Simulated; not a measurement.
# K on Ta(100): change of the work function

Wanted: Δφ(θ) for K/Ta(100), starting from the hollow site.

Calculated with an electronic-structure code; plane-wave DFT, PBEsol, built-in PAW, in the first sound run; inputs show where later runs differ.

Report form: the programs' logs are mostly left out.

### Step 1. Starting point

The cell holds 5 atoms: 5 Ta. Cell: a = 3.310 Å, b = 3.310 Å, c = 24.620 Å, α = 90.0°, β = 90.0°, γ = 90.0°. Vacuum lies along c.

### Step 2. The clean slab

The bare slab comes first, as the zero from which every change is counted. The two lowest layers are held at bulk places and the upper ones relax. The dipole correction removes the false field that a one-sided slab makes across the periodic vacuum, so each face gets a flat vacuum level of its own.

File input.yaml:

```yaml
crystal:
  lattice:
    - [3.31, 0.0, 0.0]
    - [0.0, 3.31, 0.0]
    - [0.0, 0.0, 24.62]
  atoms:
    - { symbol: Ta, position: [0.0, 0.0, 0.3655564582] }
    - { symbol: Ta, position: [0.5, 0.5, 0.4327782291] }
    - { symbol: Ta, position: [0.0, 0.0, 0.5] }
    - { symbol: Ta, position: [0.5, 0.5, 0.5672217709] }
    - { symbol: Ta, position: [0.0, 0.0, 0.6344435418] }
kpoints:
  mp_grid: { grid: [9, 9, 1] }
hamiltonian:
  xc: pbesol
scf:
  occupations: { method: fermi_dirac, width: 0.1 }
  convergence: { dr2_threshold: 1.0e-08 }
efield:
  axis: 3
  dipole_correction: true
  ramp_position: 0.97
  ramp_width: 0.06
relax:
  f_tol: 0.02
  max_steps: 60
  constraints: [{ sites: [0, 1] }]
output:
  write_potential: true
  write_density: true
  volumetric_format: npy
```

Launch:

```bash
dft run input.yaml --threads 4 --pin off --max-ram 12288MiB --backend cpu --events-out ev --progress --plain --runs-dir out
```

Elapsed: 19 s, on 4 threads of Arm Neoverse V1, shared host; peak memory 0.6 GiB.

Relaxation path:

| step | energy less that of the first step (eV) | largest force component (eV/Å) |
| --- | --- | --- |
| 1 | 0.0000 | 1.7408 |
| 2 | -0.2045 | 1.0018 |
| 3 | -0.2505 | 0.3044 |
| 4 | -0.2617 | 0.0687 |
| 5 | -0.2620 | 0.0045 |

Forces are held to the 8 operations that the run works with; a distortion that breaks them can't arise in this run.

The atoms that moved most (Å):

| atom | dx | dy | dz | length |
| --- | --- | --- | --- | --- |
| Ta5 | 0.000 | 0.000 | -0.296 | 0.296 |
| Ta3 | 0.000 | 0.000 | -0.035 | 0.035 |
| Ta4 | 0.000 | 0.000 | -0.034 | 0.034 |

The relaxed structure:

```xyz
5
Lattice="3.3100 0.0000 0.0000 0.0000 3.3100 0.0000 0.0000 0.0000 24.6200" Properties=species:S:1:pos:R:3
Ta    0.0000    0.0000    9.0000
Ta    1.6550    1.6550   10.6550
Ta    0.0000    0.0000   12.2748
Ta    1.6550    1.6550   13.9315
Ta    0.0000    0.0000   15.3237
```

Numbers from this step:

- energy at zero smearing: -49028.4752 eV
- work function, upper face: 3.812 eV
- work function, lower face: 4.039 eV
- dipole along the normal: 0.01373 e·Å
- step between the vacuum levels: -0.2268 eV

Running mean over 1.655 Å of the planar mean; the ramp of the sawtooth is left out. The electron's electrostatic potential energy less the Fermi level by z:

| z (Å) | electron's electrostatic potential energy less the Fermi level (eV) |
| --- | --- |
| 3.5 | 4.04 |
| 4.0 | 4.04 |
| 4.5 | 4.03 |
| 5.0 | 4.03 |
| 5.5 | 4.00 |
| 6.0 | 3.92 |
| 6.5 | 3.70 |
| 7.0 | 3.09 |
| 7.5 | 1.35 |
| 8.0 | -2.50 |
| 8.5 | -7.15 |
| 9.0 | -9.69 |
| 9.5 | -10.2 |
| 10.0 | -10.1 |
| 10.5 | -10.0 |
| 11.0 | -10.2 |
| 11.5 | -10.4 |
| 12.0 | -10.3 |
| 12.5 | -10.1 |
| 13.0 | -10.0 |
| 13.5 | -10.2 |
| 14.0 | -11.1 |
| 14.5 | -12.4 |
| 15.0 | -11.9 |
| 15.5 | -9.60 |
| 16.0 | -5.59 |
| 16.5 | -0.852 |
| 17.0 | 2.10 |
| 17.5 | 3.23 |
| 18.0 | 3.61 |
| 18.5 | 3.74 |
| 19.0 | 3.79 |
| 19.5 | 3.80 |
| 20.0 | 3.81 |
| 20.5 | 3.81 |
| 21.0 | 3.81 |
| 21.5 | 3.81 |

The relaxation took 5 steps and lowered the energy by 0.26 eV; the largest force on the free atoms ends at 0.0045 eV/Å.

The work function of the upper face is 3.81 eV.

### Step 3. Adsorbate added, coverage 0.25 ML

System of this step: KTa20 (K/Ta(100)). The cell holds 21 atoms: 20 Ta and 1 K. Its edges and angles: a = 6.620 Å, b = 6.620 Å, c = 27.464 Å, α = 90.0°, β = 90.0°, γ = 90.0°. Vacuum lies along c.

The clean slab as it ended is repeated in the plane and the adsorbate is set on one face; the cell's size fixes the coverage, and the k-mesh shrinks with it to keep the sampling density about even. Adsorbate and upper layers relax, since the dipole depends on the height.

File input.yaml:

```yaml
crystal:
  lattice:
    - [6.62, 0.0, 0.0]
    - [0.0, 6.62, 0.0]
    - [0.0, 0.0, 27.4639587171]
  atoms:
    - { symbol: Ta, position: [0.0, 0.0, 0.3277022112] }
    - { symbol: Ta, position: [0.25, 0.25, 0.3879630067] }
    - { symbol: Ta, position: [0.0, 0.0, 0.4469420588] }
    - { symbol: Ta, position: [0.25, 0.25, 0.5072643362] }
    - { symbol: Ta, position: [0.0, 0.0, 0.5579584623] }
    - { symbol: Ta, position: [0.0, 0.5, 0.3277022112] }
    - { symbol: Ta, position: [0.25, 0.75, 0.3879630067] }
    - { symbol: Ta, position: [0.0, 0.5, 0.4469420588] }
    - { symbol: Ta, position: [0.25, 0.75, 0.5072643362] }
    - { symbol: Ta, position: [0.0, 0.5, 0.5579584623] }
    - { symbol: Ta, position: [0.5, 0.0, 0.3277022112] }
    - { symbol: Ta, position: [0.75, 0.25, 0.3879630067] }
    - { symbol: Ta, position: [0.5, 0.0, 0.4469420588] }
    - { symbol: Ta, position: [0.75, 0.25, 0.5072643362] }
    - { symbol: Ta, position: [0.5, 0.0, 0.5579584623] }
    - { symbol: Ta, position: [0.5, 0.5, 0.3277022112] }
    - { symbol: Ta, position: [0.75, 0.75, 0.3879630067] }
    - { symbol: Ta, position: [0.5, 0.5, 0.4469420588] }
    - { symbol: Ta, position: [0.75, 0.75, 0.5072643362] }
    - { symbol: Ta, position: [0.5, 0.5, 0.5579584623] }
    - { symbol: K, position: [0.25, 0.25, 0.6722977888] }
kpoints:
  mp_grid: { grid: [5, 5, 1] }
hamiltonian:
  xc: pbesol
scf:
  occupations: { method: fermi_dirac, width: 0.1 }
  convergence: { dr2_threshold: 1.0e-08 }
efield:
  axis: 3
  dipole_correction: true
  ramp_position: 0.97
  ramp_width: 0.06
relax:
  f_tol: 0.02
  max_steps: 60
  constraints: [{ sites: [0, 1, 5, 6, 10, 11, 15, 16] }]
output:
  bader: true
  dos: { projected: true, e_range: [-8, 4] }
  write_potential: true
  write_density: true
  volumetric_format: npy
  elf: true
```

Wall time 4.4 min (4 threads); peak memory 4.1 GiB.

The steps of the relaxation:

| step | energy less that of the first step (eV) | largest force component (eV/Å) |
| --- | --- | --- |
| 1 | 0.0000 | 0.2275 |
| 2 | -0.0036 | 0.2064 |
| 3 | -0.0353 | 0.0825 |
| 4 | -0.0399 | 0.0137 |

Forces are held to the 8 operations that the run works with; a distortion that breaks them can't arise in this run.

The atoms that moved most (Å):

| atom | dx | dy | dz | length |
| --- | --- | --- | --- | --- |
| K21 | 0.000 | 0.000 | -0.240 | 0.240 |
| Ta4 | 0.000 | 0.000 | 0.050 | 0.050 |
| Ta5 | -0.031 | -0.031 | 0.008 | 0.044 |
| Ta15 | 0.031 | -0.031 | 0.008 | 0.044 |
| Ta10 | -0.031 | 0.031 | 0.008 | 0.044 |
| Ta20 | 0.031 | 0.031 | 0.008 | 0.044 |
| Ta19 | 0.000 | 0.000 | -0.040 | 0.040 |
| Ta18 | -0.008 | -0.008 | -0.003 | 0.012 |

Final coordinates:

```xyz
21
Lattice="6.6200 0.0000 0.0000 0.0000 6.6200 0.0000 0.0000 0.0000 27.4640" Properties=species:S:1:pos:R:3
Ta    0.0000    0.0000    9.0000
Ta    1.6550    1.6550   10.6550
Ta    0.0084    0.0084   12.2715
Ta    1.6550    1.6550   13.9819
Ta   -0.0306   -0.0306   15.3321
Ta    0.0000    3.3100    9.0000
Ta    1.6550    4.9650   10.6550
Ta    0.0084    3.3016   12.2715
Ta    1.6550    4.9650   13.9274
Ta   -0.0306    3.3406   15.3321
Ta    3.3100    0.0000    9.0000
Ta    4.9650    1.6550   10.6550
Ta    3.3016    0.0084   12.2715
Ta    4.9650    1.6550   13.9274
Ta    3.3406   -0.0306   15.3321
Ta    3.3100    3.3100    9.0000
Ta    4.9650    4.9650   10.6550
Ta    3.3016    3.3016   12.2715
Ta    4.9650    4.9650   13.8917
Ta    3.3406    3.3406   15.3321
K     1.6550    1.6550   18.2241
```

This step gave:

| Property | Result |
| --- | --- |
| energy at zero smearing | -197630.6062 eV |
| work function, upper face | 1.810 eV |
| work function, lower face | 4.040 eV |
| dipole along the normal | 0.5400 e·Å |
| step between the vacuum levels | -2.230 eV |

Running mean over 1.655 Å of the planar mean; the ramp of the sawtooth is left out. Table of electron's electrostatic potential energy less the Fermi level by z:

| z (Å) | electron's electrostatic potential energy less the Fermi level (eV) |
| --- | --- |
| 3.5 | 4.04 |
| 4.0 | 4.04 |
| 4.5 | 4.03 |
| 5.0 | 4.03 |
| 5.5 | 4.00 |
| 6.0 | 3.92 |
| 6.5 | 3.70 |
| 7.0 | 3.09 |
| 7.5 | 1.33 |
| 8.0 | -2.50 |
| 8.5 | -7.14 |
| 9.0 | -9.69 |
| 9.5 | -10.1 |
| 10.0 | -10.1 |
| 10.5 | -10.0 |
| 11.0 | -10.2 |
| 11.5 | -10.4 |
| 12.0 | -10.3 |
| 12.5 | -10.1 |
| 13.0 | -10.00 |
| 13.5 | -10.2 |
| 14.0 | -11.1 |
| 14.5 | -12.3 |
| 15.0 | -11.8 |
| 15.5 | -9.60 |
| 16.0 | -5.66 |
| 16.5 | -1.11 |
| 17.0 | 1.24 |
| 17.5 | 1.25 |
| 18.0 | 0.611 |
| 18.5 | 0.389 |
| 19.0 | 0.773 |
| 19.5 | 1.35 |
| 20.0 | 1.65 |
| 20.5 | 1.74 |
| 21.0 | 1.78 |
| 21.5 | 1.79 |
| 22.0 | 1.80 |
| 22.5 | 1.81 |
| 23.0 | 1.81 |
| 23.5 | 1.81 |
| 24.0 | 1.81 |

The density of states has structure finer than the step of the table below, so its rows give means over 0.25 eV, whole bins alone (the curve runs from -8 to 1.95 eV). Peaks (eV: height): -2.560: 95.8, -1.560: 62.7, -1.320: 52.7, -1.200: 49.0, 0.240: 43.6, 0.390: 48.0, 1.560: 43.5.

Table of density of states by energy, zero at the Fermi level; means over each step:

| energy (eV) | density of states (states/eV a cell) |
| --- | --- |
| -7.75 | 0 |
| -7.50 | 0.595 |
| -7.25 | 1.28 |
| -7.00 | 1.23 |
| -6.75 | 2.12 |
| -6.50 | 1.33 |
| -6.25 | 0.828 |
| -6.00 | 1.32 |
| -5.75 | 5.18 |
| -5.50 | 1.93 |
| -5.25 | 2.51 |
| -5.00 | 1.98 |
| -4.75 | 7.83 |
| -4.50 | 3.81 |
| -4.25 | 9.65 |
| -4.00 | 13.5 |
| -3.75 | 18.0 |
| -3.50 | 14.9 |
| -3.25 | 19.1 |
| -3.00 | 20.9 |
| -2.75 | 15.9 |
| -2.50 | 31.2 |
| -2.25 | 10.7 |
| -2.00 | 12.2 |
| -1.75 | 24.1 |
| -1.50 | 31.8 |
| -1.25 | 37.8 |
| -1.00 | 29.8 |
| -0.75 | 29.5 |
| -0.50 | 23.7 |
| -0.25 | 22.7 |
| 0.00 | 11.9 |
| 0.25 | 22.0 |
| 0.50 | 33.2 |
| 0.75 | 25.4 |
| 1.00 | 26.5 |
| 1.25 | 16.9 |
| 1.50 | 22.9 |
| 1.75 | 21.6 |

Projected DOS per atom over height of the atomic layer and energy from the Fermi level. Layers: Ta4 Ta4 Ta4 Ta4 Ta4 K from below.

Ten even steps from '0' (0.00 states/eV) to '9' (2.72 states/eV), each cell a mean:
```
513141
411142
622282
933261
322230
634340
544472
656660
332340
231210
343430
333330
223320
122210
011100
000000
000000
000000
000000
000000
000000
000000
```
Columns: height of the atomic layer (Å) from 9 to 18.2 (not evenly spaced); rows upwards: energy from the Fermi level (eV) from -7.96 to 1.95.

ELF in the ca plane at fractional y = 0.250, with atoms of Ta and K within 0.2 Å of it. It is the smooth field of the valence electrons, not physical close to the nuclei.

Ten even steps from '0' (0.00) to '9' (0.86), each cell a mean:
```
46653235554543235654333310000000000000000000
56532223455422223555433332110000000000000000
65336764355336764345544333221110000000000000
53267476234257466234554433322110000000000000
53266166233266256224554433322110000000000000
54257675244257675235554433322110000000000000
65424543455324443455444333211110000000000000
56642124555532124654333321000000000000000000
46664356654554456654333210000000000000000000
46653235554543235664432101211000000000000000
56532223455422223565541026775100000000000000
65336764355336774245531279998410000000000000
53267476234257467224530499899620000000000000
53266166234156247224530599799720000000000000
54257675244247776235530389999610000000000000
65434543455423443355541158997300000000000000
56642124555532124665442013442000000000000000
46664356644554456654333100000000000000000000
```
Columns run along c (16.0 Å, from fractional 0.32 to 0.90 of the cell), rows up along a (6.6 Å). Atoms in or near the plane, at fractional coordinates: Ta at (0.39, 0.25), Ta at (0.51, 0.25), Ta at (0.39, 0.75), Ta at (0.51, 0.75), K at (0.66, 0.25).

Valence density in the ca plane at fractional y = 0.250, with atoms of Ta and K within 0.2 Å of it. It is the smooth field of the valence electrons, not physical close to the nuclei.

Ten even steps from '0' (0.0 e/Å³) to '9' (4.3 e/Å³), each cell a mean:
```
00000000000000000000000000000000000000000000
00001110000001110000000000000000000000000000
00015652000014652000000000000000000000000000
00049994100049994100000000000000000000000000
00149995100049995100000000000000000000000000
00037973000027973000000000000000000000000000
00012321000012321000000000000000000000000000
00000000000000000000000000000000000000000000
00000000000000000000000000000000000000000000
00000000000000000000000000000000000000000000
00001110000001110000000000100000000000000000
00015652000014652000000013431000000000000000
00049994100038995100000037972000000000000000
00149995100039996100000038983000000000000000
00037973000026984100000025751000000000000000
00012321000002321000000001210000000000000000
00000000000000000000000000000000000000000000
00000000000000000000000000000000000000000000
```
Columns run along c (16.0 Å, from fractional 0.32 to 0.90 of the cell), rows up along a (6.6 Å). Atoms in or near the plane, at fractional coordinates: Ta at (0.39, 0.25), Ta at (0.51, 0.25), Ta at (0.39, 0.75), Ta at (0.51, 0.75), K at (0.66, 0.25).

Electrostatic potential energy in the ca plane at fractional y = 0.250, with atoms of Ta and K within 0.2 Å of it. With pseudopotentials it is smooth inside the atoms' cores, unlike the true potential.

Ten even steps from '0' (-54 eV) to '9' (8 eV), each cell a mean:
```
99999999999999999999999999999999999999999999
99987678999987778999999999999999999999999999
99863236899864236899999999999999999999999999
99740004799840004799999999999999999999999999
99730003799740003799999999999999999999999999
99852015899852015899999999999999999999999999
99975557999976557999999999999999999999999999
99998889999998889999999999999999999999999999
99999999999999999999999999999999999999999999
99999999999999999999999999999999999999999999
99987678999987778999999988788999999999999999
99863236899874236899999875357899999999999999
99740004799851003799999852125899999999999999
99730003799840002799999841015899999999999999
99852015899862014799999863236899999999999999
99976557999986557899999986678999999999999999
99998889999998889999999998889999999999999999
99999999999999999999999999999999999999999999
```
Columns run along c (16.0 Å, from fractional 0.32 to 0.90 of the cell; values clipped at the 3rd and 97th percentile), rows up along a (6.6 Å). Atoms in or near the plane, at fractional coordinates: Ta at (0.39, 0.25), Ta at (0.51, 0.25), Ta at (0.39, 0.75), Ta at (0.51, 0.75), K at (0.66, 0.25).

The relaxation took 4 steps and lowered the energy by 0.040 eV; the largest force on the free atoms ends at 0.014 eV/Å.

By hand: a sheet of dipoles makes a step −p/(ε₀A) in the electron's potential. With e/ε₀ = 180.95 V·Å, p = 0.5400 e·Å and A = 43.82 Å², that is −180.95 × (0.5400) / 43.82 = -2.230 eV, and the two vacuum levels of the run differ by -2.230 eV.

The covered face has 1.81 eV, -2.00 eV against the clean one; the bare back face has moved by +0.00 eV, a measure of how thin the slab is.

### Step 4. Adsorbate added, coverage 0.5 ML

System of this step: KTa10 (K/Ta(100)). The cell holds 22 atoms: 20 Ta and 2 K. Cell: a = 6.620 Å, b = 6.620 Å, c = 27.464 Å, α = 90.0°, β = 90.0°, γ = 90.0°. Vacuum lies along c.

Another coverage, to see how the dipoles act on each other as their distance changes.

input.yaml: that of step 3 with these lines changed.

```diff
@@ -27,2 +27,3 @@
     - { symbol: K, position: [0.25, 0.25, 0.6722977888] }
+    - { symbol: K, position: [0.75, 0.75, 0.6722977888] }
 kpoints:
@@ -49,2 +50 @@
   volumetric_format: npy
-  elf: true
```

Run time: 4.3 min. Hardware: 4 threads; peak memory 4.2 GiB; 17 min of CPU time.

Step by step:

| step | energy less that of the first step (eV) | largest force component (eV/Å) |
| --- | --- | --- |
| 1 | 0.0000 | 0.1705 |
| 2 | -0.0040 | 0.1576 |
| 3 | -0.0315 | 0.0521 |
| 4 | -0.0346 | 0.0166 |

The run keeps the 16 symmetry operations that it works with, so distortions that break them were not tested.

The atoms that moved most (Å):

| atom | dx | dy | dz | length |
| --- | --- | --- | --- | --- |
| K21 | 0.000 | 0.000 | -0.179 | 0.179 |
| K22 | 0.000 | 0.000 | -0.179 | 0.179 |
| Ta4 | 0.000 | 0.000 | 0.009 | 0.009 |
| Ta19 | 0.000 | 0.000 | 0.009 | 0.009 |
| Ta14 | 0.000 | 0.000 | -0.006 | 0.006 |
| Ta9 | 0.000 | 0.000 | -0.006 | 0.006 |
| Ta10 | 0.000 | 0.000 | 0.005 | 0.005 |
| Ta5 | 0.000 | 0.000 | 0.005 | 0.005 |

The relaxed structure:

```cif
data_structure
_symmetry_space_group_name_H-M 'P 1'
_symmetry_Int_Tables_number 1
_cell_length_a 6.6200
_cell_length_b 6.6200
_cell_length_c 27.4640
_cell_angle_alpha 90.000
_cell_angle_beta 90.000
_cell_angle_gamma 90.000
_cell_volume 1203.59
loop_
_atom_site_label
_atom_site_type_symbol
_atom_site_fract_x
_atom_site_fract_y
_atom_site_fract_z
_atom_site_occupancy
Ta1 Ta 0.00000 0.00000 0.32770 1
Ta2 Ta 0.25000 0.25000 0.38796 1
Ta3 Ta 0.00000 0.00000 0.44681 1
Ta4 Ta 0.25000 0.25000 0.50759 1
Ta5 Ta 0.00000 0.00000 0.55815 1
Ta6 Ta 0.00000 0.50000 0.32770 1
Ta7 Ta 0.25000 0.75000 0.38796 1
Ta8 Ta 0.00000 0.50000 0.44681 1
Ta9 Ta 0.25000 0.75000 0.50705 1
Ta10 Ta 0.00000 0.50000 0.55815 1
Ta11 Ta 0.50000 0.00000 0.32770 1
Ta12 Ta 0.75000 0.25000 0.38796 1
Ta13 Ta 0.50000 0.00000 0.44681 1
Ta14 Ta 0.75000 0.25000 0.50705 1
Ta15 Ta 0.50000 0.00000 0.55815 1
Ta16 Ta 0.50000 0.50000 0.32770 1
Ta17 Ta 0.75000 0.75000 0.38796 1
Ta18 Ta 0.50000 0.50000 0.44681 1
Ta19 Ta 0.75000 0.75000 0.50759 1
Ta20 Ta 0.50000 0.50000 0.55815 1
K21 K 0.25000 0.25000 0.66579 1
K22 K 0.75000 0.75000 0.66579 1
```

Numbers from this step:

```
energy at zero smearing        : -199147.1240 eV
work function, upper face      : 1.910 eV
work function, lower face      : 4.036 eV
dipole along the normal        : 0.5148 e·Å
step between the vacuum levels : -2.126 eV
```

Running mean over 1.655 Å of the planar mean; the ramp of the sawtooth is left out. Table of electron's electrostatic potential energy less the Fermi level by z:

z (Å), electron's electrostatic potential energy less the Fermi level (eV) and a bar from the least value:
```
        4        4.0 ##############################
        5        4.0 ##############################
        6        3.9 ##############################
        7        3.1 ############################
        8       -2.5 ##################
        9       -9.7 ####
       10      -10.1 ###
       11      -10.2 ###
       12      -10.3 ###
       13      -10.0 ####
       14      -11.1 #
       15      -11.9 
       16       -5.7 ############
       17        0.6 ########################
       18       -1.7 ###################
       19       -1.2 ####################
       20        1.2 #########################
       21        1.7 ##########################
       22        1.9 ##########################
       23        1.9 ##########################
       24        1.9 ##########################
```

The density of states has structure finer than the step of the table below, so its rows give means over 0.2 eV, whole bins alone (the curve runs from -8 to 1.77 eV). Peaks (eV: height): -2.80: 48.0, -2.53: 48.6, -1.86: 46.5, -1.56: 63.0, -1.32: 95.1, -1.20: 59.2, 0.48: 47.9.

Density of states against energy, zero at the Fermi level; means over each step:

| energy (eV) | density of states (states/eV a cell) |
| --- | --- |
| -7.8 | 0 |
| -7.6 | 0.134 |
| -7.4 | 1.20 |
| -7.2 | 1.19 |
| -7.0 | 1.24 |
| -6.8 | 1.98 |
| -6.6 | 2.00 |
| -6.4 | 0.985 |
| -6.2 | 0.767 |
| -6.0 | 2.45 |
| -5.8 | 5.60 |
| -5.6 | 1.55 |
| -5.4 | 2.97 |
| -5.2 | 2.08 |
| -5.0 | 1.71 |
| -4.8 | 10.8 |
| -4.6 | 5.33 |
| -4.4 | 4.27 |
| -4.2 | 13.3 |
| -4.0 | 12.9 |
| -3.8 | 17.0 |
| -3.6 | 12.3 |
| -3.4 | 22.4 |
| -3.2 | 17.0 |
| -3.0 | 23.3 |
| -2.8 | 20.9 |
| -2.6 | 16.7 |
| -2.4 | 8.82 |
| -2.2 | 11.6 |
| -2.0 | 11.3 |
| -1.8 | 29.1 |
| -1.6 | 21.7 |
| -1.4 | 40.6 |
| -1.2 | 39.5 |
| -1.0 | 27.4 |
| -0.8 | 25.9 |
| -0.6 | 24.1 |
| -0.4 | 22.5 |
| -0.2 | 26.1 |
| 0.0 | 14.6 |
| 0.2 | 20.6 |
| 0.4 | 30.0 |
| 0.6 | 31.2 |
| 0.8 | 26.3 |
| 1.0 | 24.7 |
| 1.2 | 21.7 |
| 1.4 | 21.5 |
| 1.6 | 21.4 |

Projected DOS per atom over height of the atomic layer and energy from the Fermi level. Layers: Ta4 Ta4 Ta4 Ta4 Ta4 K2 from below.

Values in states/eV, 22 rows by 6 columns, each cell a mean:
```
1.24 0.39 0.67 0.40 1.26 0.11
1.31 0.45 0.61 0.46 1.60 0.41
2.27 0.78 0.72 0.64 2.31 0.60
1.91 0.82 0.68 0.68 1.29 0.62
1.33 0.90 0.80 0.96 1.02 0.36
1.60 1.03 1.17 0.98 1.26 0.20
1.77 1.34 1.49 1.32 1.91 0.54
1.49 1.49 1.66 1.67 1.68 0.32
0.82 0.93 0.48 0.87 0.97 0.03
0.64 0.97 0.65 0.86 0.61 0.02
1.00 1.14 0.96 1.04 0.95 0.06
0.78 0.86 0.89 1.01 1.01 0.04
0.54 0.78 0.96 0.87 0.65 0.05
0.38 0.52 0.72 0.55 0.40 0.04
0.23 0.38 0.37 0.39 0.25 0.01
0.14 0.19 0.17 0.19 0.14 0.01
0.11 0.16 0.14 0.16 0.11 0.01
0.11 0.15 0.12 0.15 0.12 0.01
0.03 0.08 0.10 0.08 0.04 0.00
0.04 0.10 0.13 0.10 0.05 0.00
0.02 0.06 0.08 0.07 0.03 0.00
0.00 0.00 0.00 0.00 0.00 0.00
```
Columns: height of the atomic layer (Å) from 9 to 18.3 (not evenly spaced); rows upwards: energy from the Fermi level (eV) from -7.96 to 1.75.

The relaxation took 4 steps and lowered the energy by 0.035 eV; the largest force on the free atoms ends at 0.017 eV/Å.

The covered face has 1.91 eV, -1.90 eV against the clean one; the bare back face has moved by -0.00 eV, a measure of how thin the slab is.

(Part 1 of 2 ends here.)

[Logs are printed without paths, hosts, clocks, repeated set-up lines and the standing remarks that a program may print on its own settings, such as how far it seeks lower states.]

[Hosts, paths, dates, database ids (printed as entryN), source tags and the programs' standing remarks are cut or masked in the printed files.]

[Maps of the electrostatic potential energy from the program leave out the sawtooth potential of an applied field or a dipole correction, so their vacuum need not be flat; planar profiles and work functions include it.]

[The density of states shown here was stored with 400 of the rows of the run's finer table, so its peaks can read low, often by over a quarter, or be missed, and its means over a window can be off by a tenth or more.]
